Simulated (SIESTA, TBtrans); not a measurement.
# Transport through 9 atomic layers of InAs(001), As-terminated, between W(100) leads (relaxed at zero bias, lead layers held), part 2 of 3

Which level of theory is enough for the transmission of 9 atomic layers of InAs(001), As-terminated, between W(100) leads (relaxed at zero bias, lead layers held)? The current runs along the third cell vector; the first and last atoms are layers of the leads.

SIESTA 5.4.2 and TBtrans 5.4.2; PBE, numerical atomic orbitals (DZP), PseudoDojo norm-conserving files converted to PSML; other levels are named step by step (the session's first sound run).

So far. Step 2 (Relaxation with the leads held): The path lists 10 of the run's 11 geometries; the energy of the last one is missing from the table. From the first geometry to the last the energy changes by -1.32 eV. Step 3 (The electrode): SIESTA lists orbital radii in bohr. The longest on the lead's atoms, 6.68 bohr, is 3.54 Å, so two such orbitals overlap up to 7.07 Å; the nearest atoms of layers two apart are 8.26 Å apart.

### Step 4. Self-consistent junction, 0 V, case PBE, DZP, periodic

This step: PBE, numerical atomic orbitals (DZP), PseudoDojo norm-conserving files converted to PSML; periodic run of the junction (SIESTA 5.4.2).

System of this step: 9 atomic layers of InAs(001), As-terminated, between W(100) leads as built, then relaxed. The cell holds 35 atoms: 26 W, 5 As and 4 In. Its edges and angles: a = 4.497 Å, b = 4.497 Å, c = 34.785 Å, α = 90.0°, β = 90.0°, γ = 90.0°. Regions: left electrode layer, 8 atoms (8 W); scattering region, 19 atoms (10 W, 5 As and 4 In); right electrode layer, 8 atoms (8 W). The structure's axis is c.

The junction runs as a periodic cell, and its Hamiltonian is saved for the transmission.

DEV.fdf reads:

```
SystemLabel DEV
NumberOfAtoms 35
NumberOfSpecies 3
%block ChemicalSpeciesLabel
  1 74 W
  2 33 As
  3 49 In
%endblock ChemicalSpeciesLabel
LatticeConstant 1.0 Ang
%block LatticeVectors
  4.497199 0.000000 0.000000
  0.000000 4.497199 0.000000
  0.000000 0.000000 34.784923
%endblock LatticeVectors
AtomicCoordinatesFormat Ang
%block AtomicCoordinatesAndAtomicSpecies
  0.000000 0.000000 0.795000 1
  2.248600 2.248600 0.795000 1
  2.248600 0.000000 2.385000 1
  0.000000 2.248600 2.385000 1
  0.000000 0.000000 3.975000 1
  2.248600 2.248600 3.975000 1
  2.248600 0.000000 5.565000 1
  0.000000 2.248600 5.565000 1
  0.000001 0.000000 7.139007 1
  2.248600 2.248600 7.213206 1
  2.248600 0.000000 8.720785 1
  0.000000 2.248600 8.673775 1
  0.000000 0.000001 10.104126 2
  2.248600 0.000000 12.027283 3
  2.248600 2.248600 13.577472 2
  0.000000 2.248600 15.109191 3
  0.000000 0.000000 16.607843 2
  2.248600 0.000000 18.099938 3
  2.248600 2.248600 19.633007 2
  0.000000 2.248600 21.173545 3
  0.000000 0.000000 23.089260 2
  2.248600 0.000001 24.525506 1
  0.000000 2.248600 24.478127 1
  0.000001 0.000001 26.062502 1
  2.248600 2.248600 25.985667 1
  2.248600 0.000001 27.640731 1
  0.000000 2.248600 27.645741 1
  0.000000 0.000000 29.219923 1
  2.248600 2.248600 29.219923 1
  2.248600 0.000000 30.809923 1
  0.000000 2.248600 30.809923 1
  0.000000 0.000000 32.399923 1
  2.248600 2.248600 32.399923 1
  2.248600 0.000000 33.989923 1
  0.000000 2.248600 33.989923 1
%endblock AtomicCoordinatesAndAtomicSpecies
XC.Functional GGA
XC.Authors PBE
PAO.BasisSize DZP
PAO.EnergyShift 0.01 Ry
PAO.SplitNorm 0.15
Mesh.Cutoff 300 Ry
ElectronicTemperature 300 K
Spin non-polarized
MaxSCFIterations 200
SCF.MustConverge true
SCF.DM.Tolerance 0.0001
SCF.H.Tolerance 0.001 eV
SCF.Mixer.Method Pulay
SCF.Mixer.Weight 0.05
SCF.Mixer.History 10
WriteMullikenPop 1
%block kgrid.MonkhorstPack
  6 0 0 0.0
  0 6 0 0.0
  0 0 2 0.0
%endblock kgrid.MonkhorstPack
%block TS.Elecs
  Left
  Right
%endblock TS.Elecs
%block TS.Elec.Left
  HS ELEC.TSHS
  DM-init bulk
  chemical-potential Left
  semi-inf-direction -A3
  electrode-position 1
  bulk true
  Eta 0.0001 eV
  Out-of-core true
  tbt.Out-of-core false
%endblock TS.Elec.Left
%block TS.Elec.Right
  HS ELEC.TSHS
  DM-init bulk
  chemical-potential Right
  semi-inf-direction +A3
  electrode-position end -1
  bulk true
  Eta 0.0001 eV
  Out-of-core true
  tbt.Out-of-core false
%endblock TS.Elec.Right
%block TS.ChemPots
  Left
  Right
%endblock TS.ChemPots
%block TS.ChemPot.Left
  mu V/2
  contour.eq
    begin
      C-Left
      T-Left
    end
%endblock TS.ChemPot.Left
%block TS.Contour.C-Left
  part circle
  from -100.0 eV + V/2 to -10 kT + V/2
  points 40
  method g-legendre
%endblock TS.Contour.C-Left
%block TS.Contour.T-Left
  part tail
  from prev to inf
  points 10
  method g-fermi
%endblock TS.Contour.T-Left
%block TS.ChemPot.Right
  mu -V/2
  contour.eq
    begin
      C-Right
      T-Right
    end
%endblock TS.ChemPot.Right
%block TS.Contour.C-Right
  part circle
  from -100.0 eV - V/2 to -10 kT - V/2
  points 40
  method g-legendre
%endblock TS.Contour.C-Right
%block TS.Contour.T-Right
  part tail
  from prev to inf
  points 10
  method g-fermi
%endblock TS.Contour.T-Right
TS.Elecs.Neglect.Principal true
TS.Contours.Eq.Pole 2.5 eV
%block TS.Contours.nEq
  neq
%endblock TS.Contours.nEq
%block TS.Contour.nEq.neq
  part line
  from -|V|/2 - 5 kT to |V|/2 + 5 kT
  delta 0.02 eV
  method mid-rule
%endblock TS.Contour.nEq.neq
Diag.ParallelOverK true
SaveElectrostaticPotential true
DM.UseSaveDM true
SolutionMethod diagon
TS.HS.Save true
```

The run is started by

```sh
$ OMP_NUM_THREADS=1 mpirun -n 4 siesta DEV.fdf > periodic.scf0.out
```

Log:

```text
[set-up: chosen lines alone; mixer, timer, moment and ruler lines and repeats of a warning are left out throughout]
                           *  WELCOME TO SIESTA  *
reinit: Reading from file DEV.fdf
reinit: System Label: DEV
Semicore shell(s) with  8 electrons included in the valence for W
Semicore shell(s) with 10 electrons included in the valence for As
Semicore shell(s) with 10 electrons included in the valence for In
# WARNING: This information might be incomplete!
siesta: System type = bulk
initatomlists: Number of atoms, orbitals, and projectors:     35   656   994
redata: Spin configuration                          = none
redata: Mesh Cutoff                                 =   300.0000 Ry
redata: Max. number of SCF Iter                     =      200
Total number of electrons:   491.000000
siesta: k-grid: Number of k-points = 46
Attempting to read DM from file... Failed...
InitMesh: MESH = 48 x 48 x 384 = 884736
InitMesh: Mesh cutoff (required, used) =   300.000   314.848 Ry
[...]
iscf     Eharris(eV)        E_KS(eV)     FreeEng(eV)     dDmax    Ef(eV) dHmax(eV)
   scf:    1   -74964.249725   -75198.051208   -75198.075863  1.381329 -2.292532 50.786523
   scf:    2   -70540.666167   -73883.522716   -73883.565329  0.501732 -3.004225227.040531
   scf:    3   -74825.898315   -75251.894078   -75251.920585  0.570504 -2.642559 38.434526
   scf:    4   -75288.949196   -75277.073878   -75277.105068  0.070002 -2.661193 17.257321
   scf:    5   -75279.988115   -75279.386216   -75279.418256  0.023303 -2.667286 15.117451
   scf:    6   -75280.106062   -75284.926581   -75284.966414  0.105996 -2.802193  9.604594
   scf:    7   -75272.885632   -75287.629412   -75287.656290  0.208852 -3.059504 16.608813
   scf:    8   -75296.483690   -75294.059110   -75294.090846  0.042017 -3.138823  4.029975
   scf:    9   -75283.362545   -75291.499201   -75291.531828  0.041321 -3.230429 11.270317
   scf:   10   -75282.010738   -75292.460626   -75292.490951  0.088018 -3.218793  9.773093
   scf:   11   -75294.452001   -75294.915003   -75294.948244  0.042970 -3.260995  1.404930
   scf:   12   -75294.251020   -75294.664657   -75294.698804  0.006572 -3.266975  3.329713
   scf:   13   -75294.974568   -75294.956416   -75294.989919  0.008847 -3.266532  0.276391
   scf:   14   -75294.957108   -75294.957258   -75294.990861  0.001794 -3.268570  0.197317
   scf:   15   -75294.958466   -75294.958127   -75294.991697  0.000725 -3.268539  0.116506
   scf:   16   -75294.958531   -75294.958450   -75294.992087  0.001013 -3.268778  0.065105
   scf:   17   -75294.958256   -75294.958538   -75294.992232  0.000772 -3.269894  0.072433
   scf:   18   -75294.958754   -75294.958693   -75294.992389  0.000456 -3.270138  0.019877
   scf:   19   -75294.958872   -75294.958791   -75294.992512  0.000653 -3.270000  0.019140
   scf:   20   -75294.958858   -75294.958832   -75294.992577  0.000458 -3.269303  0.011447
   scf:   21   -75294.958843   -75294.958838   -75294.992583  0.000072 -3.269230  0.007935
   scf:   22   -75294.958841   -75294.958840   -75294.992588  0.000089 -3.269263  0.006306
   scf:   23   -75294.958857   -75294.958850   -75294.992600  0.000275 -3.269294  0.004667
   scf:   24   -75294.958852   -75294.958851   -75294.992601  0.000085 -3.269351  0.002938
   scf:   25   -75294.958856   -75294.958853   -75294.992602  0.000069 -3.269404  0.001732
   scf:   26   -75294.958855   -75294.958854   -75294.992602  0.000030 -3.269414  0.001553
   scf:   27   -75294.958861   -75294.958858   -75294.992603  0.000086 -3.269429  0.001006
   scf:   28   -75294.958863   -75294.958860   -75294.992603  0.000036 -3.269413  0.000430
SCF Convergence by DM+H criterion
max |DM_out - DM_in|         :     0.0000357344
max |H_out - H_in|      (eV) :     0.0004296389
SCF cycle converged after 28 iterations
[...]
siesta: E_KS(eV) =           -75294.9589
[...]
Max    0.388406    constrained
[...]
siesta: Final energy (eV):
siesta:  Band Struct. =  -14510.112559
siesta:       Kinetic =   29265.219858
siesta:       Hartree =   81990.989946
siesta:         Edftu =       0.000000
siesta:       Eso     =       0.000000
siesta:    Ext. field =       0.000000
siesta:         Exch. =  -16034.876569
siesta:         Corr. =   -1087.009400
siesta:     Bulk bias =       0.000000
siesta:   Exch.-corr. =  -17121.885969
siesta:  Ion-electron = -196262.865431
siesta:       Ion-ion =   26833.582736
siesta:       Ekinion =       0.000000
siesta: D3 dispersion =       0.000000
siesta:         Total =  -75294.958860
siesta:         Fermi =      -3.269413
[...]
WARNING: BASIS_ENTHALPY and BASIS_HARRIS_ENTHALPY files are deprecated. They will be removed in future releases.
[...]
Job completed
Job completed
```

Wall time 7.5 min (4 MPI ranks of Arm Neoverse V1, shared host); peak memory 1.7 GiB.

Numbers from this step:

```yaml
free_energy: -75294.9926 eV
fermi_energy: -3.269 eV
orbitals: 656
lead_step: 0.05942 eV
```

This run is periodic; the leads' self-energies come in only at the next step. Counted from each run's Fermi level, the end layer's on-site energies lie 0.059 eV from those of the bulk electrode, a step that scatters a little. The largest force on an atom between the electrode layers is 0.37 eV/Å.

### Step 5. T(E) at 0 V, case PBE, DZP, periodic

This step: PBE, numerical atomic orbitals (DZP), PseudoDojo norm-conserving files converted to PSML; Hamiltonian of the periodic cell between leads' self-energies (TBtrans 5.4.2).

With the Hamiltonian fixed, the transmission follows on an energy grid along the real axis; no further self-consistency is needed.

TBT.fdf reads:

```
TS.Voltage 0 eV
TBT.HS DEV.TSHS
%block TBT.k
  12 0 0 0.0
  0 12 0 0.0
  0 0 1 0.0
%endblock TBT.k
%block TBT.Contour.line
  from -1.02 eV to 1.02 eV
  delta 0.04 eV
  method mid-rule
%endblock TBT.Contour.line
TBT.T.Bulk true
TBT.DOS.Gf true
TBT.T.Eig 0
TBT.Elecs.Eta 0.0001 eV
%include DEV.fdf
```

The run is started by

```sh
$ OMP_NUM_THREADS=1 mpirun -n 4 tbtrans TBT.fdf > periodic.tbt0.out
```

Log:

```text
[set-up: chosen lines alone; mixer, timer, moment and ruler lines and repeats of a warning are left out throughout]
                           *  WELCOME TO TBtrans  *
reinit: Reading from file TBT.fdf
reinit: System Label: DEV
tbt: Number of transport k-points = 74
tbt: Electronic temperature (reference)             =  300.0000 K
tbt: No applied bias
tbt:           >> Electrodes <<
tbt: >> Left
tbt:   Chemical shift                               =    0.000000 eV
tbt:   Electronic temperature                       =  300.000000 K
tbt:   Electrode self-energy imaginary Eta          =  0.1000E-03 eV
tbt: >> Right
tbt:   Chemical shift                               =    0.000000 eV
tbt:   Electronic temperature                       =  300.000000 K
tbt:   Electrode self-energy imaginary Eta          =  0.1000E-03 eV
ts:              >> TBtrans contour <<
 Left principal cell is perfect!
 Right principal cell is perfect!
Region (19): [A]-device
  [ 9 -- 27 ]
  [ 1 -- 8 ]
  [ 9 -- 14 ]
  [ 28 -- 35 ]
  [ 20 -- 27 ]
Region (4): [TRI] device region
tbt: [memory] sum of electrode and sparse: 20.759 MB
tbt: Estimated file size of DEV.TBT.nc: 9.497 MB
[...]
Currents (ensure entire Fermi function window):
Left -> Right, V [V] / I [A]:  0.00000     V /  0.00000     A
Left -> Right, V [V] / P [W]:  0.00000     V /  0.00000     W
```

Wall time 6.3 min (4 MPI ranks); peak memory 0.27 GiB.

Numbers from this step:

```
transmission at the Fermi level : 0.1319
open channels of the lead       : 2.568
conductance                     : 0.1168 G₀
conductance per area            : 4.47e13 S/m²
```

One spin. The transmission by energy, zero at the Fermi level:

| energy (eV) | transmission |
| --- | --- |
| -1.000 | 0.00754 |
| -0.920 | 0.00658 |
| -0.800 | 0.0131 |
| -0.720 | 0.0187 |
| -0.600 | 0.0715 |
| -0.520 | 0.0448 |
| -0.440 | 0.0798 |
| -0.320 | 0.119 |
| -0.240 | 0.0973 |
| -0.160 | 0.0937 |
| -0.040 | 0.126 |
| 0.000 | 0.132 |
| 0.040 | 0.0952 |
| 0.120 | 0.113 |
| 0.160 | 0.0886 |
| 0.240 | 0.0596 |
| 0.320 | 0.0503 |
| 0.440 | 0.0813 |
| 0.480 | 0.100 |
| 0.520 | 0.0888 |
| 0.600 | 0.0811 |
| 0.720 | 0.0943 |
| 0.800 | 0.168 |
| 0.920 | 0.218 |
| 1.000 | 0.325 |

At the mean Fermi level; k in fractions of b1, b2. Transmission by k, the first 40 of 74 rows:

| k1 | k2 | weight | t |
| --- | --- | --- | --- |
| -0.4167 | 0 | 0.01389 | 0.1732 |
| -0.3333 | 0 | 0.01389 | 0.2675 |
| -0.25 | 0 | 0.01389 | 0.506 |
| -0.1667 | 0 | 0.01389 | 0.5499 |
| -0.08333 | 0 | 0.01389 | 0.002842 |
| 0 | 0 | 0.006944 | 3.55e-4 |
| 0.5 | 0 | 0.006944 | 2.03e-7 |
| -0.4167 | 0.08333 | 0.01389 | 0.05787 |
| -0.3333 | 0.08333 | 0.01389 | 0.07757 |
| -0.25 | 0.08333 | 0.01389 | 0.6253 |
| -0.1667 | 0.08333 | 0.01389 | 0.7326 |
| -0.08333 | 0.08333 | 0.01389 | 0.03836 |
| 0 | 0.08333 | 0.01389 | 0.003444 |
| 0.08333 | 0.08333 | 0.01389 | 0.03836 |
| 0.1667 | 0.08333 | 0.01389 | 0.7326 |
| 0.25 | 0.08333 | 0.01389 | 0.6253 |
| 0.3333 | 0.08333 | 0.01389 | 0.07757 |
| 0.4167 | 0.08333 | 0.01389 | 0.05787 |
| 0.5 | 0.08333 | 0.01389 | 4.37e-8 |
| -0.4167 | 0.1667 | 0.01389 | 1.56e-5 |
| -0.3333 | 0.1667 | 0.01389 | 0.001116 |
| -0.25 | 0.1667 | 0.01389 | 0.001993 |
| -0.1667 | 0.1667 | 0.01389 | 0.06834 |
| -0.08333 | 0.1667 | 0.01389 | 0.6924 |
| 0 | 0.1667 | 0.01389 | 0.5428 |
| 0.08333 | 0.1667 | 0.01389 | 0.6924 |
| 0.1667 | 0.1667 | 0.01389 | 0.06834 |
| 0.25 | 0.1667 | 0.01389 | 0.001993 |
| 0.3333 | 0.1667 | 0.01389 | 0.001116 |
| 0.4167 | 0.1667 | 0.01389 | 1.56e-5 |
| 0.5 | 0.1667 | 0.01389 | 2.35e-10 |
| -0.4167 | 0.25 | 0.01389 | 0.00384 |
| -0.3333 | 0.25 | 0.01389 | 6.16e-5 |
| -0.25 | 0.25 | 0.01389 | 7.92e-6 |
| -0.1667 | 0.25 | 0.01389 | 0.00177 |
| -0.08333 | 0.25 | 0.01389 | 0.762 |
| 0 | 0.25 | 0.01389 | 0.5177 |
| 0.08333 | 0.25 | 0.01389 | 0.762 |
| 0.1667 | 0.25 | 0.01389 | 0.00177 |
| 0.25 | 0.25 | 0.01389 | 7.92e-6 |

Mulliken DOS an atom, one spin over height of the atomic layer and energy from the Fermi level.

Ten even steps from '_' (0.01 states/eV) to '@' (6.30 states/eV), each cell a mean:
```
__________________________--
__________________________--
__________________________--
__________________________--
__________________________==
________________________..@@
__________________________--
__________________________--
__________________________--
__________________________::
__________________________::
__..______________________::
__________________________::
__________________________::
__________________________==
__..__________________..__::
__..__________________..__::
__::__________________::__::
__________________________::
__________________________::
__________________________::
__________________________::
```
Columns: height of the atomic layer (Å) from 7.18 to 27.6 (not evenly spaced); rows upwards: energy from the Fermi level (eV) from -1 to 1.

One spin. The open channels of the lead by energy, zero at the Fermi level:

| energy (eV) | open channels of the lead |
| --- | --- |
| -1.000 | 2.68 |
| -0.920 | 2.73 |
| -0.800 | 2.54 |
| -0.720 | 2.49 |
| -0.600 | 2.43 |
| -0.520 | 2.49 |
| -0.440 | 2.35 |
| -0.320 | 2.24 |
| -0.240 | 2.29 |
| -0.160 | 2.37 |
| -0.040 | 2.33 |
| 0.000 | 2.57 |
| 0.040 | 2.60 |
| 0.160 | 2.85 |
| 0.240 | 2.93 |
| 0.320 | 3.21 |
| 0.440 | 3.60 |
| 0.520 | 3.62 |
| 0.600 | 3.73 |
| 0.720 | 4.22 |
| 0.800 | 4.44 |
| 0.920 | 4.64 |
| 1.000 | 4.69 |

One spin; device region. Density of states, device against energy, zero at the Fermi level; read off at these points:

| energy (eV) | density of states, device (states/eV) |
| --- | --- |
| -1.000 | 4.62 |
| -0.920 | 5.98 |
| -0.880 | 6.10 |
| -0.800 | 7.12 |
| -0.720 | 6.80 |
| -0.640 | 11.5 |
| -0.600 | 11.6 |
| -0.560 | 14.3 |
| -0.520 | 10.2 |
| -0.440 | 11.8 |
| -0.360 | 7.65 |
| -0.320 | 14.1 |
| -0.240 | 7.68 |
| -0.160 | 6.66 |
| -0.120 | 6.37 |
| -0.080 | 9.38 |
| -0.040 | 6.59 |
| 0.000 | 6.34 |
| 0.040 | 6.35 |
| 0.120 | 7.33 |
| 0.160 | 7.65 |
| 0.240 | 7.58 |
| 0.320 | 8.76 |
| 0.360 | 9.04 |
| 0.440 | 8.86 |
| 0.520 | 24.2 |
| 0.600 | 9.83 |
| 0.640 | 9.13 |
| 0.720 | 9.74 |
| 0.800 | 9.62 |
| 0.880 | 9.51 |
| 0.920 | 9.47 |
| 1.000 | 10.5 |

The conductance is 0.117 G0. That is a thermal mean; T at the Fermi level itself gives 0.132 G0, and T(E) is not smooth near it. The layers next to the electrodes carry up to 5.4 times the density of states of their neighbours, as a mean over the energy window, which a clean join to the bulk electrodes would not give, so these densities of states aren't the junction's own. In two junctions of this kind that were run again with their own Hamiltonian in the electrode layers, the excess vanished and the conductance moved by 4 and 5 % (one of them with a smaller broadening too); single k-points can move more. By hand: With G0 = 2e²/h = 77.48 µS, G = 0.117 × 77.48 µS = 9.05 µS, a resistance of 111 kΩ a cell. Per area that is a resistance of 0.0224 Ω µm².

(Part 2 of 3 ends here.)

[Logs are printed without paths, hosts, clocks, repeated set-up lines and the standing remarks that a program may print on its own settings, such as how far it seeks lower states.]

[Hosts, paths, dates, database ids (printed as entryN), source tags and the programs' standing remarks are cut or masked in the printed files.]

[The hand estimate by Mott's formula is printed only where it lies within 25 % of the full integral.]
